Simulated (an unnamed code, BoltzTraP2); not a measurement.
# Carriers in MgTe2Pb (invented, alpha-NaFeO2 type), part 2 of 3

Aim: where do the bands of MgTe2Pb (invented, alpha-NaFeO2 type) have their extrema, how heavy are electrons and holes, and what Seebeck coefficient follows?

unnamed code; DFT PBEsol, scalar-relativistic, plane waves, PAW.

So far, gap on the ground-state mesh (eV): step 2 (a first look on a coarse mesh) 0.677; step 3 (relaxing cell and atoms) 0.140; step 4 (relaxing cell and atoms, k-mesh 9×9×9, smearing width 0.01 eV) 0.263. The relaxed cell has a = 4.364, c = 21.548 Å (conventional setting).

**5. Tighter thresholds**

The runs that follow take small differences, which need a base closer to rest than an ordinary relaxation gives.

The input, input.yaml:

```yaml
crystal:
  lattice:
    - [2.1821196139, 1.2598473465, 7.1827473931]
    - [-2.1821196139, 1.2598473465, 7.1827473931]
    - [0.0, -2.5196946929, 7.1827473931]
  atoms:
    - { symbol: Mg, position: [1.0, 0.0, 0.0] }
    - { symbol: Pb, position: [0.5, 0.5, 0.5] }
    - { symbol: Te, position: [0.2591042768, 0.2591042768, 0.2591042768] }
    - { symbol: Te, position: [0.7408957232, 0.7408957232, 0.7408957232] }
kpoints:
  mp_grid: { grid: [9, 9, 9] }
hamiltonian:
  xc: pbesol
scf:
  occupations: { method: fixed }
output:
  forces: true
  stress: true
  eigenvalues: true
relax:
  adjacent_minimum: "off"
  f_tol: 0.001
  max_steps: 60
  cell: { stress_tol: 0.01 }
```

The run is started by

```bash
$ dft run input.yaml --threads 2 --pin off --max-ram 5120MiB --backend cpu --events-out ev --progress --plain --runs-dir out
```

Numbers of over 12 decimals in the logs are rounded to 6 here.

Log:

```text
[...]
Crystal: 4 atoms, lattice volume = 118.478 Å³
Basis set: ecut = 420 eV, 2329 PW (Γ), FFT grids on a1−a3, a2−a3, a3, exchange–correlation on 60×60×108 points (8 copies of the dense FFT grid, shifted against one another)
Bands: 34, of which v1, the nominal top of the filled ones, is band 28 counted from 1 (27 counted from 0)
Symmetry: 12 space group operations
[...]
--- Relaxed structure (1 steps of the walk, 1 accepted, 1 SCFs on fresh bases) ---
[...]
cell:  # Å, volume = 118.4782 Å³
    - [2.182120, 1.259847, 7.182747]
    - [-2.182120, 1.259847, 7.182747]
    - [0.0, -2.519695, 7.182747]
  atoms:
    - { symbol: Mg, position: [1.0, 0.0, 0.0] }
    - { symbol: Pb, position: [0.5, 0.5, 0.5] }
    - { symbol: Te, position: [0.2591042768, 0.2591042768, 0.2591042768] }
    - { symbol: Te, position: [0.7408957232, 0.7408957232, 0.7408957232] }
[key lines of the parts left out:]
SCF converged after 7 iterations
Free energy (F): -27472.350055 eV
Fermi energy:    8.869661 eV
P = ⅓ Tr σ = 0.0003 GPa (0.003 kbar)
```

Elapsed: 38 s, on 2 threads of Arm Neoverse N1, shared host; peak memory 0.57 GiB.

Little changed from the start: no atom moved by 0.005 Å and no cell edge by 0.1 %.

**6. Band mesh and path**

A mesh of 18×18×18 points at fixed density shows where the extrema lie and feeds the interpolation.

input.yaml, the sections that differ from step 5:

```yaml
kpoints:
  mp_grid: { grid: [9, 9, 9] }
  band_path:
    path:
      - [[0.0, 0.0, 0.0], [0.5, 0.5, 0.5], [0.81282344, 0.18717656, 0.5]]
      - [[0.5, -0.18717656, 0.18717656], [0.5, 0.0, 0.0], [0.0, 0.0, 0.0], [0.34358828, -0.34358828, 0.0]]
      - [[0.65641172, 0.0, 0.34358828], [0.5, 0.0, 0.5], [0.0, 0.0, 0.0]]
    npoints: 8
scf:
  occupations: { method: gaussian, width: 0.01 }
  n_extra_bands: 10
output:
  eigenvalues: true
  boltztrap: { nscf_kmesh: [18, 18, 18] }
checkpoint:
  read: start.run
  write: ck
  compress: false
  write_wavefunctions: false
  write_every: 100000
# crystal, hamiltonian: as in step 5
# relax: removed
```

Log:

```text
Warning: checkpoint.read: basis.xc_grid differs: saved 2, current 1 (points along each axis for each point of the dense box; where the key is left out runs that use forces, runs that use the stress, dielectric runs by a finite field, finite-displacement phonons, runs of phonons.displacement_patterns under a GGA or a meta-GGA, phonons by method: dfpt, dielectric runs by the response, runs on support functions, runs on [...]
[...]
Crystal: 4 atoms, lattice volume = 118.478 Å³
Basis set: ecut = 420 eV, 2329 PW (Γ), FFT grids on a1−a3, a2−a3, a3
Bands: 38, of which v1, the nominal top of the filled ones, is band 28 counted from 1 (27 counted from 0)
Symmetry: 12 space group operations
[...]
k-points: 85 of 729
[...]
SCF iter   3: F=-27472.350062 eV  HF=-27472.350062 eV  |F-HF|=9.46e-11  |Δ(HF+E_count)|=  1.89e-10  Δρ=3.38e-7  dr2=9.59e-11  ethr=1.00e-12  ⟨swp⟩=1.0  Hψ=9121  notcnv=0
SCF 1 converged in 3 iterations: F = -27472.350062 eV  dr2 = 9.59e-11
[...]
NSCF: frozen V_eff on 59 k-points
[...]
SCF converged after 3 iterations
Free energy (F): -27472.350062 eV
[...]
Internal energy: -27472.350062 eV  (E = F + TS)
E sigma→0 (E₀):  -27472.350062 eV
Fermi energy:    9.000725 eV
[...]
--- Band table (eV; the first three rows and the last of 85) ---
  k-point 0: bands = [... 24 lower, 7.5331, 7.5331, 7.6199, 7.6199, 10.3132, 10.7175, 10.7175, 12.0211, ... 6 higher]
  k-point 1: bands = [... 24 lower, 7.3547, 7.4837, 7.5500, 8.0340, 10.2239, 10.8526, 10.9698, 12.8597, ... 6 higher]
  k-point 2: bands = [... 24 lower, 6.9969, 7.1717, 7.3059, 7.9028, 10.3812, 10.9952, 11.4417, 12.6626, ... 6 higher]
  k-point 84: bands = [... 24 lower, 7.0316, 7.3134, 7.8844, 8.5021, 10.5847, 11.0192, 11.1505, 12.0633, ... 6 higher]
```

It took 98 s on 2 threads; peak memory 1.2 GiB.

Electronic bands along the path, in eV, zero at the Fermi level of the run; v1 is the highest filled band, c1 the lowest empty one:

| point | v4 | v3 | v2 | v1 | c1 | c2 | c3 | c4 |
| --- | --- | --- | --- | --- | --- | --- | --- | --- |
| Γ | -1.47 | -1.47 | -1.38 | -1.38 | 1.31 | 1.72 | 1.72 | 3.02 |
| halfway | -1.63 | -1.22 | -1.22 | -0.76 | 1.16 | 1.86 | 1.86 | 3.08 |
| T | -1.71 | -1.15 | -1.15 | -0.09 | 0.93 | 2.04 | 2.04 | 2.95 |
| halfway | -2.79 | -2.27 | -2.27 | -1.37 | 0.87 | 2.46 | 2.76 | 3.79 |
| H2 | -4.07 | -2.75 | -2.64 | -1.58 | 0.53 | 2.40 | 3.01 | 4.37 |
| jump to H0 | -4.07 | -2.75 | -2.64 | -1.58 | 0.53 | 2.40 | 3.01 | 4.37 |
| halfway | -3.70 | -3.29 | -2.86 | -0.83 | 1.47 | 1.98 | 2.02 | 4.62 |
| L | -3.58 | -2.50 | -2.36 | -1.66 | 0.06 | 2.81 | 2.99 | 3.77 |
| halfway | -2.09 | -1.91 | -1.80 | -1.21 | 1.32 | 2.00 | 2.54 | 3.71 |
| Γ | -1.47 | -1.47 | -1.38 | -1.38 | 1.31 | 1.72 | 1.72 | 3.02 |
| halfway | -3.22 | -2.56 | -1.11 | -0.72 | 1.54 | 2.06 | 2.19 | 3.11 |
| S0 | -3.66 | -3.23 | -2.34 | -1.62 | 1.00 | 1.76 | 3.20 | 4.39 |
| jump to S2 | -3.66 | -3.23 | -2.34 | -1.62 | 1.00 | 1.76 | 3.20 | 4.39 |
| halfway | -3.04 | -2.60 | -2.28 | -1.80 | 1.07 | 1.31 | 2.61 | 3.06 |
| F | -3.15 | -3.07 | -1.40 | -1.38 | 0.83 | 1.62 | 1.78 | 2.24 |
| halfway | -2.46 | -1.72 | -1.39 | -1.12 | 0.82 | 2.27 | 2.52 | 3.42 |
| Γ | -1.47 | -1.47 | -1.38 | -1.38 | 1.31 | 1.72 | 1.72 | 3.02 |

The path shows an indirect gap of 0.15 eV (valence top at T, conduction bottom at L). The least direct gap is 1.02 eV.

**7. Search between mesh points**

An extremum need not lie on a mesh point. Small steps around each candidate give slope and curvature, and a Newton step moves towards the true extremum.

input.yaml, the sections that differ from step 6:

```yaml
kpoints:
  mp_grid: { grid: [9, 9, 9] }
output:
  eigenvalues: true
  eigenstates:
    kpoints:
      - [0.222222222, -0.5, -0.277777778]
      - [0.238504557, -0.516282334, -0.277777778]
      - [0.231622832, -0.49059939, -0.296578998]
      - [0.27581777, -0.446404453, -0.22418223]
      - [0.240382806, -0.504866114, -0.291072248]
      - [0.227088336, -0.518160584, -0.264483307]
      - [0.271633346, -0.473615574, -0.239880003]
      - [0.195837796, -0.549411124, -0.315675553]
      [... 30 more points cut here ...]
# crystal, hamiltonian, scf, checkpoint: as in step 6
```

Log:

```text
[...]
Crystal: 4 atoms, lattice volume = 118.478 Å³
Basis set: ecut = 420 eV, 2329 PW (Γ), FFT grids on a1−a3, a2−a3, a3
Bands: 38, of which v1, the nominal top of the filled ones, is band 28 counted from 1 (27 counted from 0)
Symmetry: 12 space group operations
[...]
k-points: 85 of 729
[...]
SCF iter   3: F=-27472.350062 eV  HF=-27472.350062 eV  |F-HF|=9.46e-11  |Δ(HF+E_count)|=  1.89e-10  Δρ=3.38e-7  dr2=9.59e-11  ethr=1.00e-12  ⟨swp⟩=1.0  Hψ=9121  notcnv=0
SCF 1 converged in 3 iterations: F = -27472.350062 eV  dr2 = 9.59e-11
[...]
SCF converged after 3 iterations
Free energy (F): -27472.350062 eV
[...]
Internal energy: -27472.350062 eV  (E = F + TS)
E sigma→0 (E₀):  -27472.350062 eV
Fermi energy:    9.000725 eV
[...]
--- Band table (eV; the first three rows and the last of 85) ---
  k-point 0: bands = [... 24 lower, 7.5331, 7.5331, 7.6199, 7.6199, 10.3132, 10.7175, 10.7175, 12.0211, ... 6 higher]
  k-point 1: bands = [... 24 lower, 7.3547, 7.4837, 7.5500, 8.0340, 10.2239, 10.8526, 10.9698, 12.8597, ... 6 higher]
  k-point 2: bands = [... 24 lower, 6.9969, 7.1717, 7.3059, 7.9028, 10.3812, 10.9952, 11.4417, 12.6626, ... 6 higher]
  k-point 84: bands = [... 24 lower, 7.0316, 7.3134, 7.8844, 8.5021, 10.5847, 11.0192, 11.1505, 12.0633, ... 6 higher]
```

It took 22 s on 2 threads; peak memory 0.55 GiB; 43 s of CPU time.

**8. Search between mesh points**

input.yaml, the sections that differ from step 7:

```yaml
output:
  eigenvalues: true
  eigenstates:
    kpoints:
      - [0.247923173, -0.498717603, -0.245185507]
      - [0.253350618, -0.504145048, -0.245185507]
      - [0.25105671, -0.495584066, -0.251452581]
      - [0.265788355, -0.480852421, -0.227320325]
      - [0.253976701, -0.500339641, -0.249616998]
      - [0.249545211, -0.504771131, -0.240754017]
      - [0.264393547, -0.489922794, -0.232552916]
      - [0.239128364, -0.515187978, -0.257818099]
      [... 30 more points cut here ...]
# crystal, kpoints, hamiltonian, scf, checkpoint: as in step 7
```

Log:

```text
[...]
Crystal: 4 atoms, lattice volume = 118.478 Å³
Basis set: ecut = 420 eV, 2329 PW (Γ), FFT grids on a1−a3, a2−a3, a3
Bands: 38, of which v1, the nominal top of the filled ones, is band 28 counted from 1 (27 counted from 0)
Symmetry: 12 space group operations
[...]
k-points: 85 of 729
[...]
--- Band table (eV; the first three rows and the last of 85) ---
  k-point 0: bands = [... 24 lower, 7.5331, 7.5331, 7.6199, 7.6199, 10.3132, 10.7175, 10.7175, 12.0211, ... 6 higher]
  k-point 1: bands = [... 24 lower, 7.3547, 7.4837, 7.5500, 8.0340, 10.2239, 10.8526, 10.9698, 12.8597, ... 6 higher]
  k-point 2: bands = [... 24 lower, 6.9969, 7.1717, 7.3059, 7.9028, 10.3812, 10.9952, 11.4417, 12.6626, ... 6 higher]
  k-point 84: bands = [... 24 lower, 7.0316, 7.3134, 7.8844, 8.5021, 10.5847, 11.0192, 11.1505, 12.0633, ... 6 higher]
[key lines of the parts left out:]
SCF converged after 3 iterations
Free energy (F): -27472.350062 eV
Fermi energy:    9.000725 eV
```

Wall time 22 s (2 threads); peak memory 0.55 GiB; 43 s of CPU time.

**9. Effective masses**

Central differences along 13 directions give the curvature at each extremum. Two step lengths are used, which the caption names.

input.yaml, the sections that differ from step 8:

```yaml
output:
  eigenvalues: true
  eigenstates:
    kpoints:
      - [0.0, 0.0, -0.5]
      - [0.002778361, -0.002778361, -0.5]
      - [0.001604087, 0.001604087, -0.503208175]
      - [0.009145358, 0.009145358, -0.490854642]
      - [0.003098859, -0.000830337, -0.502268522]
      - [0.000830337, -0.003098859, -0.497731478]
      - [0.008431343, 0.004502147, -0.493533255]
      - [-0.004502147, -0.008431343, -0.506466745]
      [... 204 more points cut here ...]
# crystal, kpoints, hamiltonian, scf, checkpoint: as in step 8
```

Log:

```text
[...]
Crystal: 4 atoms, lattice volume = 118.478 Å³
Basis set: ecut = 420 eV, 2329 PW (Γ), FFT grids on a1−a3, a2−a3, a3
Bands: 38, of which v1, the nominal top of the filled ones, is band 28 counted from 1 (27 counted from 0)
Symmetry: 12 space group operations
[...]
k-points: 85 of 729
[...]
SCF iter   3: F=-27472.350062 eV  HF=-27472.350062 eV  |F-HF|=9.46e-11  |Δ(HF+E_count)|=  1.89e-10  Δρ=3.38e-7  dr2=9.59e-11  ethr=1.00e-12  ⟨swp⟩=1.0  Hψ=9121  notcnv=0
SCF 1 converged in 3 iterations: F = -27472.350062 eV  dr2 = 9.59e-11
[...]
SCF converged after 3 iterations
Free energy (F): -27472.350062 eV
[...]
Internal energy: -27472.350062 eV  (E = F + TS)
E sigma→0 (E₀):  -27472.350062 eV
Fermi energy:    9.000725 eV
[...]
--- Band table (eV; the first three rows and the last of 85) ---
  k-point 0: bands = [... 24 lower, 7.5331, 7.5331, 7.6199, 7.6199, 10.3132, 10.7175, 10.7175, 12.0211, ... 6 higher]
  k-point 1: bands = [... 24 lower, 7.3547, 7.4837, 7.5500, 8.0340, 10.2239, 10.8526, 10.9698, 12.8597, ... 6 higher]
  k-point 2: bands = [... 24 lower, 6.9969, 7.1717, 7.3059, 7.9028, 10.3812, 10.9952, 11.4417, 12.6626, ... 6 higher]
  k-point 84: bands = [... 24 lower, 7.0316, 7.3134, 7.8844, 8.5021, 10.5847, 11.0192, 11.1505, 12.0633, ... 6 higher]
```

Run time: 45 s. Hardware: 2 threads; peak memory 0.67 GiB.

Numbers from this step:

- gap: 0.1462 eV
- least direct gap at the extrema: 1.019 eV

Principal masses from central differences at 0.008 and 0.03 1/Å; none where several bands meet, where no mass tensor could be fitted or where the gap at the point is too small for a parabola. Band extrema:

| band | point | k1 | k2 | k3 | valleys in the zone | degeneracy | E - E_VBM (eV) | direct gap there (eV) | m1 (m_e) | m2 (m_e) | m3 (m_e) | DOS mass of one valley (m_e) | conductivity mass (m_e) | non-parabolicity (1/eV) |
| --- | --- | --- | --- | --- | --- | --- | --- | --- | --- | --- | --- | --- | --- | --- |
| conduction | L | 0 | 0 | -0.5 | 3 | 1 | 0.1462 | 1.72 | 0.122 | 0.189 | 0.516 | 0.229 | 0.195 | - |
| conduction | (-0.75,-0.5,-0.25) | 0.2463 | -0.5 | -0.2463 | 6 | 1 | 0.2869 | 2.404 | 0.145 | 0.332 | 0.333 | 0.252 | 0.232 | - |
| conduction | (0.01,0.21,0.21) | 0.0112 | 0.2131 | 0.2131 | 6 | 1 | 0.8872 | 1.784 | 0.149 | 0.169 | 0.801 | 0.272 | 0.216 | - |
| valence | T | -0.5 | -0.5 | -0.5 | 1 | 1 | 0 | 1.019 | 0.197 | 0.381 | 0.381 | 0.306 | 0.291 | - |

Cartesian directions of the cell. Directional masses, by row:

| band | point | branch from the edge | offset from the edge (eV) | m along 100 (m_e) | m along 010 (m_e) | m along 001 (m_e) | m along 110 (m_e) | m along 101 (m_e) | m along 011 (m_e) | m along 111 (m_e) |
| --- | --- | --- | --- | --- | --- | --- | --- | --- | --- | --- |
| conduction | L | 1 | 0 | 0.122 | 0.511 | 0.19 | 0.198 | 0.149 | 0.298 | 0.201 |
| conduction | (-0.75,-0.5,-0.25) | 1 | 0 | 0.324 | 0.329 | 0.147 | 0.331 | 0.227 | 0.191 | 0.242 |
| conduction | (0.01,0.21,0.21) | 1 | 0 | 0.346 | 0.183 | 0.18 | 0.512 | 0.189 | 0.163 | 0.233 |
| valence | T | 1 | 0 | 0.38 | 0.38 | 0.197 | 0.38 | 0.26 | 0.26 | 0.291 |

The refined gap is 0.146 eV, 116 meV under the value on the ground-state mesh, which misses an extremum. Spin–orbit coupling is left out, and with these heavy atoms it can move the edges and change the masses.

[end of part 2 of 3]

[Launcher and loader lines and one remark on files are left out of these logs.]

[Logs are printed without paths, hosts, clocks, repeated set-up lines and the standing remarks that a program may print on its own settings, such as how far it seeks lower states.]

[Hosts, paths, dates, database ids (printed as entryN), source tags and the programs' standing remarks are cut or masked in the printed files.]
